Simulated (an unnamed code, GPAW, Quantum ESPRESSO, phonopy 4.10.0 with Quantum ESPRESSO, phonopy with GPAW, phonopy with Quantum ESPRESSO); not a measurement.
**Na3SI (Pm-3m): frozen phonons in the unit cell**

Aim: the zone-centre modes of Na3SI (Pm-3m) from the forces on displaced atoms, in more than one program.

Program: the unnamed code. Level of theory: DFT LDA, scalar-relativistic, plane waves, PAW (first level). Results are calculated unless marked as measured.

Most raw output is cut from this account.

The structure was built from a prototype and need not be the compound's stable phase.

### Step 1. Set-up

It takes space group Pm-3m (No. 221, cubic). Conventional cell: a = 5.834 Å, b = 5.834 Å, c = 5.834 Å, α = 90.00°, β = 90.00°, γ = 90.00°. Nearest to I lie 12 Na at 4.13 Å. S has 6 Na at 2.92 Å nearest. Nearest to Na lie 2 S at 2.92 Å. Farther neighbours and most contacts between anions are not listed.

Structure file:

```cif
data_structure
_symmetry_space_group_name_H-M 'Pm-3m'
_symmetry_Int_Tables_number 221
_cell_length_a 5.8344
_cell_length_b 5.8344
_cell_length_c 5.8344
_cell_angle_alpha 90.000
_cell_angle_beta 90.000
_cell_angle_gamma 90.000
_cell_volume 198.60
loop_
_atom_site_label
_atom_site_type_symbol
_atom_site_symmetry_multiplicity
_atom_site_Wyckoff_symbol
_atom_site_fract_x
_atom_site_fract_y
_atom_site_fract_z
_atom_site_occupancy
I1 I 1 a 0.00000 0.00000 0.00000 1
S1 S 1 b 0.50000 0.50000 0.50000 1
Na1 Na 3 c 0.50000 0.50000 0.00000 1
```

### Step 2. A probe with smearing

A cheap run with smearing and empty bands tells whether the crystal has a gap, which sets the smearing width and the k meshes later on.

Input file input.yaml:

```yaml
crystal:
  lattice:
    - [5.8344, 0.0, 0.0]
    - [0.0, 5.8344, 0.0]
    - [0.0, 0.0, 5.8344]
  atoms:
    - { symbol: I, position: [0.0, 0.0, 0.0] }
    - { symbol: S, position: [0.5, 0.5, 0.5] }
    - { symbol: Na, position: [0.5, 0.5, 0.0] }
    - { symbol: Na, position: [0.5, 0.0, 0.5] }
    - { symbol: Na, position: [0.0, 0.5, 0.5] }
kpoints:
  mp_grid: { grid: [4, 4, 4] }
hamiltonian:
  xc: lda
scf:
  occupations: { method: gaussian, width: 0.1 }
output:
  forces: true
  stress: true
  eigenvalues: true
```

On the command line:

```
$ dft run input.yaml --threads 2 --pin off --max-ram 5120MiB --backend cpu --events-out ev --progress --plain --runs-dir out
```

Elapsed: 1.6 s, on 2 threads of Arm Neoverse V1, shared host; peak memory 0.4 GiB; 3.1 s of CPU time.

Numbers from this step:

| Property | Result |
| --- | --- |
| pressure | -3.871 GPa |
| gap on the k-mesh | 1.814 eV |
| volume per atom | 39.72 Å³ |

A gap of 1.8 eV opens on this mesh, so the crystal is taken as an insulator; the start stands at -3.9 GPa.

### Step 3. Relaxation

Harmonic phonons need atoms free of forces, and the cell at zero pressure is wanted, so the reference level first brings cell and atoms to rest.

Edit input.yaml of step 2 so:

```diff
@@ -16,3 +16,3 @@
 scf:
-  occupations: { method: gaussian, width: 0.1 }
+  occupations: { method: gaussian, width: 0.02 }
 output:
@@ -21 +21,6 @@
   eigenvalues: true
+relax:
+  adjacent_minimum: "off"
+  f_tol: 0.005
+  max_steps: 80
+  cell: { stress_tol: 0.05 }
```

It took 12 s on 2 threads; peak memory 0.42 GiB; 24 s of CPU time.

Step by step:

| step | energy less that of the first step (eV) | largest force component (eV/Å) | pressure (GPa) | volume (Å³) |
| --- | --- | --- | --- | --- |
| 1 | 0.0000 | 0.0000 | -3.87 | 198.60 |
| 2 | -0.4581 | 0.0000 | -3.50 | 178.90 |
| 3 | -0.9259 | 0.0000 | -2.05 | 153.15 |
| 4 | -1.0135 | 0.0000 | 1.38 | 130.00 |
| 5 | -1.0404 | 0.0000 | -0.24 | 138.39 |
| 6 | -1.0416 | 0.0000 | -0.02 | 137.09 |
| 7* | -1.0387 | 0.0000 | -0.03 | 137.09 |

Relaxation steps marked * repeat the geometry before them on a plane-wave basis chosen anew for their cell, so energy and pressure can jump there.

Forces are held to the 48 operations that the run works with; a distortion that breaks them can't arise in this run.

| conventional cell, symmetrised | before | after | change |
| --- | --- | --- | --- |
| a (Å) | 5.834 | 5.156 | -11.6 % |
| b (Å) | 5.834 | 5.156 | -11.6 % |
| c (Å) | 5.834 | 5.156 | -11.6 % |
| volume (Å³/atom) | 39.72 | 27.42 | -31.0 % |

The relaxed structure:

```xyz
5
Lattice="5.1562 0.0000 0.0000 0.0000 5.1562 0.0000 0.0000 0.0000 5.1562" Properties=species:S:1:pos:R:3 pbc="T T T"
I     0.0000    0.0000    0.0000
S     2.5781    2.5781    2.5781
Na    2.5781    2.5781    0.0000
Na    2.5781    0.0000    2.5781
Na    0.0000    2.5781    2.5781
```

Worked out from the results:

| Property | Result |
| --- | --- |
| pressure | -0.02717 GPa |
| gap on the k-mesh | 2.444 eV |
| volume per atom | 27.42 Å³ |

### Step 4. Relaxation

The search is taken up again on a mesh that suits the gap found.

input.yaml, the sections that differ from step 3:

```yaml
crystal:
  lattice:
    - [5.1562203216, 0.0, 0.0]
    - [0.0, 5.1562203216, 0.0]
    - [0.0, 0.0, 5.1562203216]
  atoms:
    - { symbol: I, position: [0.0, 0.0, 0.0] }
    - { symbol: S, position: [0.5, 0.5, 0.5] }
    - { symbol: Na, position: [0.5, 0.5, 0.0] }
    - { symbol: Na, position: [0.5, 0.0, 0.5] }
    - { symbol: Na, position: [0.0, 0.5, 0.5] }
kpoints:
  mp_grid: { grid: [6, 6, 6] }
# hamiltonian, scf, output, relax: as in step 3
```

Wall time 5.2 s (2 threads); peak memory 0.4 GiB.

Little changed from the start: no atom moved by 0.005 Å and no cell edge by 0.1 %.

Numbers from this step:

* pressure: -0.02885 GPa

### Step 5. Tight relaxation

Linear response wants forces and stress near zero, so the relaxation is tightened. Mesh or smearing change with it, which can move the cell a little.

Edit input.yaml of step 4 so:

```diff
@@ -16,3 +16,3 @@
 scf:
-  occupations: { method: gaussian, width: 0.02 }
+  occupations: { method: fixed }
 output:
@@ -23,4 +23,4 @@
   adjacent_minimum: "off"
-  f_tol: 0.005
-  max_steps: 80
-  cell: { stress_tol: 0.05 }
+  f_tol: 0.001
+  max_steps: 60
+  cell: { stress_tol: 0.01 }
```

Run time: 9.4 s. Hardware: 2 threads; peak memory 0.4 GiB; 18 s of CPU time.

Little changed from the start: no atom moved by 0.005 Å and no cell edge by 0.1 %.

Worked out from the results:

* pressure: -1.77e-4 GPa
* gap on the k-mesh: 2.446 eV
* volume per atom: 27.38 Å³

The pressure is down to 1.8e-4 GPa, small enough for phonons.

### Step 6. Reference phonons by linear response

Linear response needs no supercell and no finite shift, so it serves as the reference. The response to a field is asked too, for the Born charges and infrared strengths.

Input file input.yaml:

```yaml
crystal:
  lattice:
    - [5.1541057763, 0.0, 0.0]
    - [0.0, 5.1541057763, 0.0]
    - [0.0, 0.0, 5.1541057763]
  atoms:
    - { symbol: I, position: [0.0, 0.0, 0.0] }
    - { symbol: S, position: [0.5, 0.5, 0.5] }
    - { symbol: Na, position: [0.5, 0.5, 0.0] }
    - { symbol: Na, position: [0.5, 0.0, 0.5] }
    - { symbol: Na, position: [0.0, 0.5, 0.5] }
kpoints:
  mp_grid: { grid: [6, 6, 6] }
hamiltonian:
  xc: lda
scf:
  occupations: { method: fixed }
output:
  eigenvalues: true
phonons:
  method: dfpt
  dielectric: true
  rigid_motions: translations
```

Elapsed: 2 min, on 2 threads; peak memory 1.4 GiB.

Worked out from the results:

* sum-rule residual before enforcement: 1.22e-4 eV/Å²
* miss of the charge sum rule: 8.91e-4 e
* estimated error of the dielectric tensor: 0.008200
* estimated error of the Born charges: 0.01818 e
* highest optical zone-centre mode (no LO-TO term): 343.7 cm⁻¹
* lowest optical zone-centre mode: 12.76 cm⁻¹
* mean high-frequency dielectric constant: 3.633
* largest Born charge in size (third of the trace): 1.856 e
* mean static dielectric constant: 208.4
* highest mode moved by the LO-TO term: 364.5 cm⁻¹

No LO-TO term; unit eigenvectors of the mass-weighted matrix. The modes at Γ (shares of kinetic energy by element, %):

| mode | frequency (cm⁻¹) | symmetry | I % | S % | Na % |
| --- | --- | --- | --- | --- | --- |
| 1 | 0.0 | T1u | 56 | 14 | 30 |
| 2 | 0.0 | T1u | 56 | 14 | 30 |
| 3 | 0.0 | T1u | 56 | 14 | 30 |
| 4 | 12.8 | T1u | 37 | 2 | 61 |
| 5 | 12.8 | T1u | 37 | 2 | 61 |
| 6 | 12.8 | T1u | 37 | 2 | 61 |
| 7 | 28.6 | T2u | 0 | 0 | 100 |
| 8 | 28.6 | T2u | 0 | 0 | 100 |
| 9 | 28.6 | T2u | 0 | 0 | 100 |
| 10 | 106.8 | T1u | 7 | 44 | 49 |
| 11 | 106.8 | T1u | 7 | 44 | 49 |
| 12 | 106.8 | T1u | 7 | 44 | 49 |
| 13 | 343.7 | T1u | 0 | 39 | 61 |
| 14 | 343.7 | T1u | 0 | 39 | 61 |
| 15 | 343.7 | T1u | 0 | 39 | 61 |

Displacements in mode 6 (12.8 cm⁻¹), the largest set to 1:
```
I1  -0.05  0.04  0.48
S2   0.02 -0.02 -0.24
Na3  0.09 -0.08 -0.32
Na4  0.09 -0.03 -1.00
Na5  0.03 -0.08 -1.00
```

Displacements in mode 10 (106.8 cm⁻¹), the largest set to 1:
```
I1   0.01  0.04 -0.20
S2  -0.06 -0.19  1.00
Na3  0.03  0.11  0.92
Na4  0.03 -0.17 -0.59
Na5 -0.05  0.11 -0.59
```

Transverse modes. Lines of the infrared spectrum (strongest = 100):

| position (cm⁻¹) | label | IR intensity ((D/Å)²/amu), degenerate modes summed, relative |
| --- | --- | --- |
| 13 | T1u | 69 |
| 29 | T2u | 0.0 |
| 107 | T1u | 36 |
| 344 | T1u | 100 |

The lowest optical mode at Γ lies at 13 cm⁻¹.

### Step 7. The level's own cell, Quantum ESPRESSO LDA

A level has its own equilibrium cell, which is sought here. Plane waves with GBRV ultrasoft potentials: the basis doesn't move with the atoms and converges with the cutoff.

This step: DFT LDA, plane waves, GBRV ultrasoft pseudopotentials (Quantum ESPRESSO 7.5).

Input file relax.py:

```python
import os
import numpy as np
from ase.io import read, write
from ase.calculators.espresso import Espresso, EspressoProfile
from ase.constraints import FixSymmetry
from ase.optimize import BFGS
from ase.filters import FrechetCellFilter

def calculator(label):
    return Espresso(profile=EspressoProfile(command='mpirun -n 2 pw.x -nk 2', pseudo_dir=os.path.abspath('pseudo')), directory=label,
                    pseudopotentials={'I': 'I.upf', 'S': 'S.upf', 'Na': 'Na.upf'}, kpts=(6, 6, 6),
                    input_data=dict(ecutwfc=45.0, ecutrho=270.0, occupations='smearing', smearing='gaussian', degauss=0.002, conv_thr=1e-10,
                                    mixing_beta=0.7, electron_maxstep=200, tprnfor=True, tstress=True))

atoms = read('POSCAR')
atoms.set_constraint(FixSymmetry(atoms, symprec=1e-3))
atoms.calc = calculator('relax')
opt = BFGS(FrechetCellFilter(atoms), trajectory='relax.traj')
if not opt.run(fmax=0.002, steps=80):
    raise RuntimeError('relaxation not converged')
print('cell', atoms.cell.cellpar().round(4), 'volume per atom', round(atoms.get_volume() / len(atoms), 4))
```

Input file POSCAR:

```
I  S  Na
 1.0000000000000000
     5.1541057762936928    0.0000000000000000    0.0000000000000000
    -0.0000000000000000    5.1541057762936928    0.0000000000000000
     0.0000000000000000    0.0000000000000000    5.1541057762936928
 I   S   Na 
   1   1   3
Direct
 -0.0000000000000000  0.0000000000000000 -0.0000000000000000
  0.5000000000000000  0.5000000000000000  0.5000000000000000
  0.5000000000000000  0.5000000000000000  0.0000000000000000
  0.5000000000000000  0.0000000000000000  0.5000000000000000
 -0.0000000000000000  0.5000000000000000  0.5000000000000000
```

On the command line:

```
$ python relax.py
```

Little changed from the start: no atom moved by 0.005 Å and no cell edge by 0.1 %.

Worked out from the results:

| Property | Result |
| --- | --- |
| volume per atom | 27.46 Å³ |

Its volume is 0.3 % above that of the first level.

### Step 8. Displaced cells, Quantum ESPRESSO LDA (own cell)

At the zone centre all cells move alike, so single atoms of the unit cell are moved, by 0.01 Å along the few directions that symmetry leaves unlike.

Input file forces.py:

```python
import os
import numpy as np
from ase.io import read, write
from ase.calculators.espresso import Espresso, EspressoProfile
from glob import glob

def calculator(label):
    return Espresso(profile=EspressoProfile(command='mpirun -n 2 pw.x -nk 2', pseudo_dir=os.path.abspath('pseudo')), directory=label,
                    pseudopotentials={'I': 'I.upf', 'S': 'S.upf', 'Na': 'Na.upf'}, kpts=(6, 6, 6),
                    input_data=dict(ecutwfc=45.0, ecutrho=270.0, occupations='smearing', smearing='gaussian', degauss=0.002, conv_thr=1e-10,
                                    mixing_beta=0.7, electron_maxstep=200, tprnfor=True, tstress=False))

forces = []
for name in sorted(glob('POSCAR-*')):
    atoms = read(name, format='vasp')
    atoms.calc = calculator(name.replace('POSCAR', 'disp'))
    forces.append(atoms.get_forces())
    print(name, 'energy', round(atoms.get_potential_energy(), 6), 'eV  largest force', round(float(abs(forces[-1]).max()), 5), 'eV/A', flush=True)
np.save('forces.npy', np.array(forces))
```

Input file POSCAR:

```
I  S  Na
 1.0000000000000000
     5.1590773999999975    0.0000000000000000    0.0000000000000000
     0.0000000000000000    5.1590773999999975    0.0000000000000000
     0.0000000000000000    0.0000000000000000    5.1590773999999975
 I   S   Na 
   1   1   3
Direct
  0.0000000000000000  0.0000000000000000  0.0000000000000000
  0.5000000000000000  0.5000000000000000  0.5000000000000000
  0.5000000000000000  0.5000000000000000  0.0000000000000000
  0.5000000000000000  0.0000000000000000  0.5000000000000000
  0.0000000000000000  0.5000000000000000  0.5000000000000000
```

Input file displace.py:

```python
import phonopy
from phonopy.interface.calculator import read_crystal_structure, write_supercells_with_displacements

cell, info = read_crystal_structure('POSCAR', interface_mode='vasp')
ph = phonopy.Phonopy(cell, supercell_matrix=[1, 1, 1], primitive_matrix='P')
ph.generate_displacements(distance=0.01)
write_supercells_with_displacements('vasp', ph.supercell, ph.supercells_with_displacements)
ph.save('phonopy_disp.yaml')
print(len(ph.supercells_with_displacements), 'displaced supercells of', len(ph.supercell), 'atoms')
```

On the command line:

```
$ python displace.py
$ python forces.py
```

The largest force components lie between 0.0064 and 0.061 eV/Å.

### Step 9. From forces to phonons, Quantum ESPRESSO LDA (own cell)

Forces over shifts give the constants, symmetry fills in the rest, and the drift of the forces is removed so that the acoustic modes vanish at Γ.

Input file phonons.py:

```python
import numpy as np
import phonopy

ph = phonopy.load('phonopy_disp.yaml', produce_fc=False, is_nac=False)
f = np.load('forces.npy')
ph.forces = f - f.mean(axis=1, keepdims=True)
ph.produce_force_constants()
ph.symmetrize_force_constants()
ph.run_qpoints([[0, 0, 0]])
print('THz', np.round(ph.qpoints.frequencies[0], 3))
ph.set_irreps([0, 0, 0], degeneracy_tolerance=0.05)
ph.show_irreps()
```

On the command line:

```
$ python phonons.py
```

Numbers from this step:

| Quantity | Value |
| --- | --- |
| highest optical zone-centre mode (no LO-TO term) | 345.6 cm⁻¹ |
| lowest optical zone-centre mode | 13.13 cm⁻¹ |

No LO-TO term; unit eigenvectors of the mass-weighted matrix. Modes at Γ, with each element's share of the kinetic energy:

| mode | frequency (cm⁻¹) | symmetry | I % | S % | Na % |
| --- | --- | --- | --- | --- | --- |
| 1 | 0.0 | T1u | 56 | 14 | 30 |
| 2 | 0.0 | T1u | 56 | 14 | 30 |
| 3 | 0.0 | T1u | 56 | 14 | 30 |
| 4 | 13.1 | T1u | 37 | 2 | 61 |
| 5 | 13.1 | T1u | 37 | 2 | 61 |
| 6 | 13.1 | T1u | 37 | 2 | 61 |
| 7 | 26.2 | T2u | 0 | 0 | 100 |
| 8 | 26.2 | T2u | 0 | 0 | 100 |
| 9 | 26.2 | T2u | 0 | 0 | 100 |
| 10 | 105.7 | T1u | 8 | 44 | 48 |
| 11 | 105.7 | T1u | 8 | 44 | 48 |
| 12 | 105.7 | T1u | 8 | 44 | 48 |
| 13 | 345.6 | T1u | 0 | 39 | 61 |
| 14 | 345.6 | T1u | 0 | 39 | 61 |
| 15 | 345.6 | T1u | 0 | 39 | 61 |

The highest optical mode goes from 343.7 cm⁻¹ in the first level to 345.6 cm⁻¹, in a cell 0.3 % larger.

### Step 10. The two compared: unnamed-code LDA and Quantum ESPRESSO LDA GBRV ultrasoft 45 (own cell)

Modes are matched by rank at each shared wavevector, so modes of unlike symmetry can be paired where their order differs.

Numbers from this step:

```yaml
root_mean_square_difference: 1.62 cm⁻¹
largest_difference: 2.39 cm⁻¹
```

Mode numbers are those of the first run; the acoustic modes at Γ are left out. Frequencies side by side, by row:

| q (reciprocal lattice) | mode | unnamed-code LDA (cm⁻¹) | Quantum ESPRESSO LDA GBRV ultrasoft 45 (own cell) (cm⁻¹) |
| --- | --- | --- | --- |
| 0 0 0 | 4 | 12.76 | 13.13 |
| 0 0 0 | 5 | 12.76 | 13.13 |
| 0 0 0 | 6 | 12.76 | 13.13 |
| 0 0 0 | 7 | 28.62 | 26.23 |
| 0 0 0 | 8 | 28.62 | 26.23 |
| 0 0 0 | 9 | 28.62 | 26.23 |
| 0 0 0 | 10 | 106.8 | 105.7 |
| 0 0 0 | 11 | 106.8 | 105.7 |
| 0 0 0 | 12 | 106.8 | 105.7 |
| 0 0 0 | 13 | 343.7 | 345.6 |
| 0 0 0 | 14 | 343.7 | 345.6 |
| 0 0 0 | 15 | 343.7 | 345.6 |

The largest difference on the solved modes is 2.4 cm⁻¹, 0.70 % of the first level's highest frequency.

### Step 11. The ladder

Results are set side by side.

Optical modes at the zone centre, no LO-TO term. Levels:

| level | volume (Å³/atom) | highest (cm⁻¹) | median (cm⁻¹) | lowest optical (cm⁻¹) | imaginary modes | CPU time (s) |
| --- | --- | --- | --- | --- | --- | --- |
| unnamed-code LDA | 27.38 | 343.7 | 67.7 | 12.8 | 0 | 233.6 |
| Quantum ESPRESSO LDA GBRV ultrasoft 45 (own cell) | 27.46 | 345.6 | 66 | 13.1 | 0 | – |

The highest mode spans 343.7 to 345.6 cm⁻¹ over the rows.

### Step 12. Outcome

```json
{"space group after relaxation": "Pm-3m", "volume per atom": "27.4 Å³", "gap on the k-mesh": "2.45 eV", "highest and lowest optical mode, unnamed-code LDA": "344 and 13 cm⁻¹", "highest and lowest optical mode, Quantum ESPRESSO LDA GBRV ultrasoft 45 (own cell)": "346 and 13 cm⁻¹", "highest optical zone-centre mode (no LO-TO term) (first level)": "343.7 cm⁻¹"}
```

With unnamed-code LDA the optical modes of Na3SI at the zone centre run from 13 to 344 cm⁻¹, so it is stable at Γ. Without the LO-TO term the highest polar mode is the transverse one. Each in its own relaxed cell, Quantum ESPRESSO LDA GBRV ultrasoft 45 misses unnamed-code LDA by 0.47 % of its highest frequency (root mean square). Where modes are paired by rank, a crossing of modes can hide larger changes than these shares show. Run on this crystal but set aside and not shown: GPAW LDA (its cell was relaxed at a cutoff where Pulay stress shrinks it; it missed the first level by 0.23 % in the root mean square); GPAW LDA szp(dzp) (a grid too coarse for forces; it missed the first level by 13 % in the root mean square). No row of the table has an imaginary mode at the zone centre; other wavevectors were not solved. No LO-TO term was added to the displaced-cell results, so polar modes near Γ lack their splitting. These are harmonic frequencies at zero temperature: anharmonic shifts and linewidths and thermal expansion are left out. Spin-orbit coupling is left out, which can matter for the heavy elements here. The structure is a hypothetical one, built on a prototype.

[Host names and launcher messages were left out of these logs when they were recorded.]

[Logs are printed without paths, hosts, clocks, repeated set-up lines and the standing remarks that a program may print on its own settings, such as how far it seeks lower states.]

[Hosts, paths, dates, database ids (printed as entryN), source tags and the programs' standing remarks are cut or masked in the printed files.]
